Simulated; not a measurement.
Computed results, one entry a study.

**Ag in W(100), 2x2: scattering by a point defect**

The cell holds 72 atoms: 71 W and 1 Ag. Its edges and angles: a = 6.330 Å, b = 6.330 Å, c = 28.483 Å, α = 90.0°, β = 90.0°, γ = 90.0°. It derives from W. Regions: lead, 40 atoms (40 W); scattering region, 32 atoms (31 W and 1 Ag). The structure is stacked along c, and the current runs across the ab planes.

* method: plane-wave DFT, PBE, PAW files; relaxation with the lead's layers held; PAW set soft_1 (and 2 further levels or steps)
* program: unnamed code
* settings of one run: cutoff 420 eV, 4×4×1 k-mesh, Fermi-Dirac occupations, smearing width 0.1 eV, face W(100), defect Ag, site substitutional, lateral cell 2x2, PAW set soft 1
* cost: 3 runs, 15 min in all on 4 threads of Intel Xeon Platinum 8559C (Emerald Rapids), shared host (the runs of this entry)
* notes: This run has no spin polarisation although its electron count is odd. The program’s warnings: slots ram shed and symmetry narrowed by constraints. Spin-orbit coupling is left out, which matters for W.
* share of channels that pass, rigid: 0.605
* area resistance, rigid: 0.650 fΩ m²
* resistivity per at.% from the area resistance, times 3/4, rigid: 12.3 µΩ cm
* share of channels that pass, relaxed: 0.560
* area resistance, relaxed: 0.776 fΩ m²
* resistivity per at.% from the area resistance, times 3/4, relaxed: 14.7 µΩ cm

The plane of defects adds 0.78 fΩ m². Scaled to one atomic per cent that is 20 µΩ cm as it stands and 15 with the factor 3/4 for isotropic scattering on a spherical Fermi surface; with the reflection in place of the resistance taken as linear in the density it would be 8.2. These are rough estimates of the dilute value, not bounds. One Ag in each 2x2 cell reflects 44 % of the lead's channels.

[Hosts, paths, dates, database ids (printed as entryN), source tags and the programs' standing remarks are cut or masked in the printed files.]
